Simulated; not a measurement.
# Is CuGeW in the AlB2 type a stable metal?

Question: is the lattice of CuGeW in the AlB2 type stable, and if so, what are its coupling constant and resistivity?

Method: DFT PBEsol, scalar-relativistic, plane waves, PAW; PAW set soft_1.

This is a report of a sequence of runs, with most program output left out.

The structure was built from a prototype and need not be the compound's stable phase.

### Step 1. The starting structure

It takes space group P-6m2 (No. 187, hexagonal). Conventional cell: a = 3.806 Å, b = 3.806 Å, c = 3.996 Å, α = 90.00°, β = 90.00°, γ = 120.00°. Nearest to W lie 6 Cu at 2.97 Å and 6 Ge at 2.97 Å. Ge has 3 Cu at 2.20 Å and 6 W at 2.97 Å nearest. Cu has 3 Ge at 2.20 Å and 6 W at 2.97 Å nearest. Farther neighbours are not listed.

### Step 2. Rough relaxation

Large forces or a large pressure at the start call for a first relaxation with loose thresholds.

File input.yaml:

```yaml
crystal:
  lattice:
    - [3.80614, 0.0, 0.0]
    - [-1.90307, 3.29621, 0.0]
    - [0.0, 0.0, 3.99644]
  atoms:
    - { symbol: W, position: [0.0, 0.0, 0.0] }
    - { symbol: Ge, position: [0.33333333, 0.66666667, 0.5] }
    - { symbol: Cu, position: [0.66666667, 0.33333333, 0.5] }
kpoints:
  mp_grid: { grid: [6, 6, 6] }
hamiltonian:
  xc: pbesol
  pseudopotentials: { kind: paw, paw: { folder: soft_1 }, xc_functional: pbe }
scf:
  occupations: { method: gaussian, width: 0.1 }
output:
  forces: true
  stress: true
  eigenvalues: true
relax:
  adjacent_minimum: "off"
  f_tol: 0.05
  max_steps: 80
  cell: { stress_tol: 0.5 }
```

On the command line:

```
> dft run input.yaml --threads 4 --pin off --max-ram 12288MiB --backend cpu --events-out ev --progress --plain --runs-dir out
```

Elapsed: 14 s, on 4 threads of Arm Neoverse V2, shared host; peak memory 0.41 GiB; 48 s of CPU time.

The steps of the relaxation:

```
step  energy less that of the first step (eV)  largest force component (eV/Å)  pressure (GPa)  volume (Å³)
   1                                   0.0000                          0.0000          -16.83        50.14
   2                                  -0.5026                          0.0000          -11.03        47.02
   3                                  -0.8915                          0.0000           -5.22        44.60
   4                                  -1.1812                          0.0000           -0.30        42.81
   5                                  -1.4077                          0.0000            1.71        41.80
   6                                  -1.5723                          0.0000            1.94        41.23
   7                                  -1.8249                          0.0000            2.56        40.72
   8                                  -1.8966                          0.0000            7.05        39.95
   9                                  -1.9144                          0.0000           -4.43        42.02
  10                                  -1.9276                          0.0000           -0.01        41.14
 11*                                  -1.9335                          0.0000            0.20        41.14
```

Relaxation steps marked * repeat the geometry before them on a plane-wave basis chosen anew for their cell, so energy and pressure can jump there.

Forces are held to the 12 operations that the run works with; a distortion that breaks them can't arise in this run.

```
     cell as run  before  after   change
           a (Å)   3.806  4.198  +10.3 %
           b (Å)   3.806  4.198  +10.3 %
           c (Å)   3.996  2.696  -32.5 %
volume (Å³/atom)   16.71  13.71  -17.9 %
```

The relaxed structure:

```cif
data_structure
_symmetry_space_group_name_H-M 'P 1'
_symmetry_Int_Tables_number 1
_cell_length_a 4.1978
_cell_length_b 4.1978
_cell_length_c 2.6957
_cell_angle_alpha 90.000
_cell_angle_beta 90.000
_cell_angle_gamma 120.000
_cell_volume 41.14
loop_
_atom_site_label
_atom_site_type_symbol
_atom_site_fract_x
_atom_site_fract_y
_atom_site_fract_z
_atom_site_occupancy
W1 W 0.00000 0.00000 0.00000 1
Ge2 Ge 0.33333 0.66667 0.50000 1
Cu3 Cu 0.66667 0.33333 0.50000 1
```

This step gave:

```
pressure          : 0.2042 GPa
volume per atom   : 13.71 Å³/atom
metallic on mesh  : yes
gap on the k-mesh : 0 eV
```

The largest force is now zero by symmetry and the largest stress component 0.39 GPa.

### Step 3. Relaxation

Lattice constant and positions set the bands and the force constants, so the cell is relaxed first.

input.yaml, the sections that differ from step 2:

```yaml
crystal:
  lattice:
    - [4.1978179087, 0.0, 0.0]
    - [-2.0989089544, 3.6354169494, 0.0]
    - [0.0, 0.0, 2.6957380251]
  atoms:
    - { symbol: W, position: [0.0, 0.0, 0.0] }
    - { symbol: Ge, position: [0.3333333333, 0.6666666667, 0.5] }
    - { symbol: Cu, position: [0.6666666667, 0.3333333333, 0.5] }
kpoints:
  mp_grid: { grid: [9, 9, 12] }
relax:
  adjacent_minimum: "off"
  f_tol: 0.005
  max_steps: 80
  cell: { stress_tol: 0.05 }
# hamiltonian, scf, output: as in step 2
```

Wall time 10 s (4 threads); peak memory 0.47 GiB.

Little changed from the start: no atom moved by 0.005 Å and no cell edge by 0.1 %.

This step gave:

```
pressure        : -0.003939 GPa
volume per atom : 13.73 Å³/atom
```

The largest force is now zero by symmetry and the largest stress component 0.022 GPa.

### Step 4. Tight relaxation

No force is left; the cell is relaxed once more with another smearing and tight thresholds.

input.yaml, the sections that differ from step 3:

```yaml
crystal:
  lattice:
    - [4.2001868482, 0.0, 0.0]
    - [-2.1000934241, 3.6374685112, 0.0]
    - [0.0, 0.0, 2.6956326413]
  atoms:
    - { symbol: W, position: [0.0, 0.0, 0.0] }
    - { symbol: Ge, position: [0.3333333333, 0.6666666667, 0.5] }
    - { symbol: Cu, position: [0.6666666667, 0.3333333333, 0.5] }
scf:
  occupations: { method: methfessel_paxton, width: 0.2 }
relax:
  adjacent_minimum: "off"
  f_tol: 0.001
  max_steps: 60
  cell: { stress_tol: 0.01 }
# kpoints, hamiltonian, output: as in step 3
```

Run time: 9.8 s. Hardware: 4 threads; peak memory 0.48 GiB; 37 s of CPU time.

Little changed from the start: no atom moved by 0.005 Å and no cell edge by 0.1 %.

Numbers from this step:

```
pressure : 0.001590 GPa
```

The largest force is now zero by symmetry and the largest stress component 0.0026 GPa, small enough for phonons.

### Step 5. Lattice stability: q 2×2×2, k 4×4×6

Couplings are defined for a stable lattice alone, so phonons come first.

File input.yaml:

```yaml
crystal:
  lattice:
    - [4.2001971388, 0.0, 0.0]
    - [-2.1000985694, 3.6374774231, 0.0]
    - [0.0, 0.0, 2.6953232195]
  atoms:
    - { symbol: W, position: [0.0, 0.0, 0.0] }
    - { symbol: Ge, position: [0.3333333333, 0.6666666667, 0.5] }
    - { symbol: Cu, position: [0.6666666667, 0.3333333333, 0.5] }
kpoints:
  mp_grid: { grid: [4, 4, 6] }
hamiltonian:
  xc: pbesol
  pseudopotentials: { kind: paw, paw: { folder: soft_1 }, xc_functional: pbe }
scf:
  occupations: { method: methfessel_paxton, width: 0.2 }
output:
  eigenvalues: true
phonons:
  method: dfpt
  qmesh: [2, 2, 2]
  temperatures: { t_max: 1000, t_step: 50 }
  qpath:
    path:
      - [[0.0, 0.0, 0.0], [0.5, 0.0, 0.0], [0.33333333, 0.33333333, 0.0], [0.0, 0.0, 0.0], [0.0, 0.0, 0.5], [0.5, 0.0, 0.5], [0.33333333, 0.33333333, 0.5], [0.0, 0.0, 0.5]]
      - [[0.5, 0.0, 0.5], [0.5, 0.0, 0.0]]
      - [[0.33333333, 0.33333333, 0.5], [0.33333333, 0.33333333, 0.0]]
    npoints: 10
```

Run time: 28 s. Hardware: 4 threads; peak memory 0.54 GiB; 1.7 min of CPU time.

This step gave:

- share of imaginary modes in the plain interpolation between solved wavevectors: 0.0362
- highest frequency, solved or plainly interpolated: 264 cm⁻¹

Solved on the 2×2×2 mesh alone; all other wavevectors are interpolated. The phonon branches at the labelled points (cm⁻¹):

```
    point  branch 1  branch 2  branch 3  branch 4  branch 5  branch 6  branch 7  branch 8  branch 9
        Γ         0         0         0        94       124       166       166       241       241
  halfway        35        50        93        95       123       148       152       238       252
        M        51        70        96       106       119       131       177       222       260
  halfway        57        76        94        98       118       123       191       222       256
        K        65        87        88        89       116       118       212       214       252
  halfway        40        57        93       102       122       142       156       238       252
        Γ         0         0         0        94       124       166       166       241       241
  halfway        80        80       109       134       161       161       166       240       240
        A       131       131       131       141       141       167       214       240       240
  halfway        80        91       123       133       138       184       214       236       244
        L       -59       -26       125       130       144       174       213       238       248
  halfway       -68       -38       123       134       144       180       213       220       259
        H       -78       -49       122       138       144       194       199       213       264
  halfway        62        77       122       131       140       187       214       229       250
        A       131       131       131       141       141       167       214       240       240
jump to L       -59       -26       125       130       144       174       213       238       248
  halfway        34        45       110       128       132       165       179       229       254
        M        51        70        96       106       119       131       177       222       260
jump to H       -78       -49       122       138       144       194       199       213       264
  halfway       -46        52       115       122       132       165       204       206       257
        K        65        87        88        89       116       118       212       214       252
```

Lowest modes at the softest wavevector of the mesh. The modes at q = (0.500, 0.000, 0.500) (shares of kinetic energy by element, %) (negative means imaginary):

```
mode  frequency (cm⁻¹)  W %  Ge %  Cu %
   1             -59.0   85    10     5
   2             -25.8  100     0     0
   3             124.9    0    51    49
   4             130.2   76     7    17
   5             143.5    5     1    95
   6             173.8    1    50    49
```

Displacements in mode 1 (-59.0 cm⁻¹), the largest set to 1, in the home cell:
```
W1  1.00 0.58 0.00
Ge2 0.00 0.00 0.62
Cu3 0.00 0.00 0.48
```

Displacements in mode 3 (124.9 cm⁻¹), the largest set to 1, in the home cell:
```
W1   0.00  0.00  0.00
Ge2  0.55 -0.95  0.00
Cu3  0.58 -1.00  0.00
```

Among the solved wavevectors the lowest mode, translations apart, is -59 cm⁻¹, imaginary.

### Step 6. Phonons by linear response: q 3×3×3, k 6×6×9

An imaginary mode on so few k-points may come from the sampling, so the phonons are repeated with another q and k mesh.

input.yaml: that of step 5 with these lines changed.

```diff
@@ -10,3 +10,3 @@
 kpoints:
-  mp_grid: { grid: [4, 4, 6] }
+  mp_grid: { grid: [6, 6, 9] }
 hamiltonian:
@@ -20,3 +20,3 @@
   method: dfpt
-  qmesh: [2, 2, 2]
+  qmesh: [3, 3, 3]
   temperatures: { t_max: 1000, t_step: 50 }
```

The job ended after 2.5 min (4 threads; peak memory 0.9 GiB).

This step gave:

- share of imaginary modes in the plain interpolation between solved wavevectors: 0.0024
- highest frequency, solved or plainly interpolated: 262 cm⁻¹

Solved on the 3×3×3 mesh alone; all other wavevectors are interpolated. The phonon branches at the labelled points (cm⁻¹):

```
    point  branch 1  branch 2  branch 3  branch 4  branch 5  branch 6  branch 7  branch 8  branch 9
        Γ         0         0         0        83       124       173       173       250       250
  halfway        -9        53        86        92       124       147       158       244       257
        M       -27        68        92       102       122       128       179       229       262
  halfway        40        73        90        98       115       120       194       227       259
        K        68        80        87        89       105       118       213       218       257
  halfway        22        60        87        97       123       137       163       243       257
        Γ         0         0         0        83       124       173       173       250       250
  halfway        84        84       109       145       162       162       167       243       243
        A       128       129       129       141       141       186       220       236       236
  halfway       117       123       131       139       146       193       216       235       243
        L       102       116       124       158       160       176       214       238       249
  halfway        99       116       125       159       162       181       214       221       258
        H        96       116       127       159       167       190       204       214       262
  halfway       113       122       130       140       149       195       215       228       249
        A       128       129       129       141       141       186       220       236       236
jump to L       102       116       124       158       160       176       214       238       249
  halfway        79        97       124       128       139       159       187       231       256
        M       -27        68        92       102       122       128       179       229       262
jump to H        96       116       127       159       167       190       204       214       262
  halfway        85        87       117       136       138       162       206       215       258
        K        68        80        87        89       105       118       213       218       257
```

Lowest modes at the softest wavevector of the mesh. The modes at q = (0.333, -0.333, 0.000) (shares of kinetic energy by element, %) (negative means imaginary):

```
mode  frequency (cm⁻¹)  W %  Ge %  Cu %
   1             -17.7   78     6    16
   2              62.5   50    42     7
   3              88.5   34    57     9
   4             103.4   90     1     9
   5             123.0   15     1    84
   6             136.6   14    48    38
```

Displacements in mode 1 (-17.7 cm⁻¹), the largest set to 1, in the home cell (x, y, z of the real part, then of the imaginary part):
```
W1   0.58  1.00  0.00  0.01  0.02  0.00
Ge2  0.15  0.26  0.00 -0.21 -0.36  0.00
Cu3  0.45  0.78  0.00  0.05  0.10  0.00
```

Displacements in mode 3 (88.5 cm⁻¹), the largest set to 1, in the home cell (x, y, z of the real part, then of the imaginary part):
```
W1   0.00  0.00 -0.49  0.00  0.00 -0.04
Ge2  0.00  0.00  0.99  0.00  0.00 -0.11
Cu3  0.00  0.00 -0.32  0.00  0.00 -0.28
```

The modes has structure finer than the step of the table below, so its rows give means over 10 cm⁻¹, whole bins alone (the curve runs from -36.3 to 280 cm⁻¹). Peaks (cm⁻¹: height): Cu 124.7: 0.0523, 182.4: 0.0143, 234.1: 0.0237, 255.9: 0.0376; Ge 89.0: 0.0143, 126.7: 0.0313, 160.5: 0.0154, 182.4: 0.0166, 212.2: 0.0224, 234.1: 0.029, 255.9: 0.0388; W 49.2: 0.0105, 63.1: 0.0143, 100.9: 0.0404, 114.8: 0.0324, 188.3: 0.0132.

Phonopy on the run's constants, 15x15x21 mesh, Gaussian sigma 2.3 cm⁻¹. Table of modes by wavenumber; means over each step; values in 1/cm⁻¹/cell:

```
wavenumber (cm⁻¹)       Cu       Ge        W
              -30   2.1e-5   6.5e-7   1.0e-4
              -20   1.5e-4   1.6e-5   7.3e-4
              -10   1.4e-4   3.9e-5   6.6e-4
                0   2.0e-4   1.1e-4   8.3e-4
               10   3.8e-4   2.4e-4  0.00159
               20   7.1e-4   5.6e-4  0.00282
               30  0.00126   7.6e-4  0.00553
               40  0.00112   8.4e-4  0.00483
               50  0.00194  0.00164  0.00855
               60  0.00220  0.00252   0.0101
               70  0.00226  0.00473   0.0109
               80  0.00315  0.00592   0.0148
               90  0.00753   0.0121   0.0351
              100  0.00950  0.00797   0.0390
              110  0.00914  0.00952   0.0300
              120   0.0295   0.0178   0.0245
              130   0.0386   0.0240   0.0184
              140   0.0289   0.0184   0.0196
              150   0.0235   0.0106   0.0155
              160   0.0169   0.0126   0.0120
              170  0.00878   0.0105  0.00616
              180   0.0116   0.0140  0.00850
              190   0.0109   0.0129   0.0116
              200  0.00426   0.0106  0.00320
              210  0.00226   0.0174  0.00214
              220  0.00458   0.0125  0.00151
              230   0.0171   0.0240  0.00353
              240   0.0185   0.0211  0.00225
              250   0.0231   0.0242  0.00235
              260   0.0216   0.0222  0.00320
              270   2.1e-4   2.0e-4   4.2e-5
```

[end of part 1 of 2]

[Logs are printed without paths, hosts, clocks, repeated set-up lines and the standing remarks that a program may print on its own settings, such as how far it seeks lower states.]

[Hosts, paths, dates, database ids (printed as entryN), source tags and the programs' standing remarks are cut or masked in the printed files.]
